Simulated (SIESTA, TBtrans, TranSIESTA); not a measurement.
## Ga chain with one bond drawn out by 1.4 Å: current against bias, fitted and tested on a withheld row

System: Ga chain with one bond drawn out by 1.4 Å, 10 Ga in the cell. Cell as run: a = 9.000, b = 9.000, c = 26.900 Å, angles 90.0, 90.0, 90.0°, 10 atoms.

Method: PBEsol, numerical atomic orbitals (DZP), PseudoDojo norm-conserving files converted to PSML; open system by non-equilibrium Green functions (SIESTA 5.4.2, TranSIESTA 5.4.2 and TBtrans 5.4.2). The geometry stands as built, unrelaxed.

Current through one cell, both spins, from the zero-bias transmission.

The table, with one value held back:

| bias (V) | current (μA) |
| --- | --- |
| 0 | 0.00 |
| 0.25 | 13.49 |
| 0.5 | 25.63 |
| 0.75 | 36.01 |
| 1 | 46.16 |
| 1.25 | ? |
| 1.5 | 66.29 |

Q: Choose a law, fit it, and give the withheld current (bias = 1.25 V).

**Law.** With a transmission fixed at zero bias and a window split evenly, the current is odd in the bias: the first term is the conductance and the next ones follow the change of the transmission across the window. In symbols, I = c1 V + c3 V³ + c5 V⁵, with current in μA.

**Fit.** Least squares on 5 rows gives c1 = 53.4245, c3 = -10.1656 and c5 = 2.6965.

| bias (V) | computed | fit | computed − fit |
| --- | --- | --- | --- |
| 0.25 | 13.49 | 13.200 | 0.290 |
| 0.5 | 25.63 | 25.526 | 0.104 |
| 0.75 | 36.01 | 36.420 | -0.410 |
| 1 | 46.16 | 45.955 | 0.205 |
| 1.5 | 66.29 | 66.304 | -0.014 |

In this fit the linear term is a conductance of 0.69 G₀ (G₀ = 77.48 μS).

**Prediction.** At bias = 1.25 V the law predicts 55.155 μA. The computed value is 56.24 μA, 1.085 above the prediction (2.0 % of it). The row lies between fitted rows, so this is an interpolation. The miss is 4.4 times the rms residual of the fit, 0.247.

So the prediction fails: the law follows the fitted rows but not this one.

Wall times in the study that this comes from, which may hold more runs than are used here (TBtrans, transmission, PBEsol, Ga, 10 atoms, k-mesh 1×1×2, basis DZP, transverse mesh 1×1): 6 runs, 2.1 to 2.2 s each, on 2 MPI ranks of Arm Neoverse V2, shared host.

Each time is that of one step. Some steps read the files of earlier runs, which need not all be listed here.

[Hosts, paths, dates, database ids (printed as entryN), source tags and the programs' standing remarks are cut or masked in the printed files.]
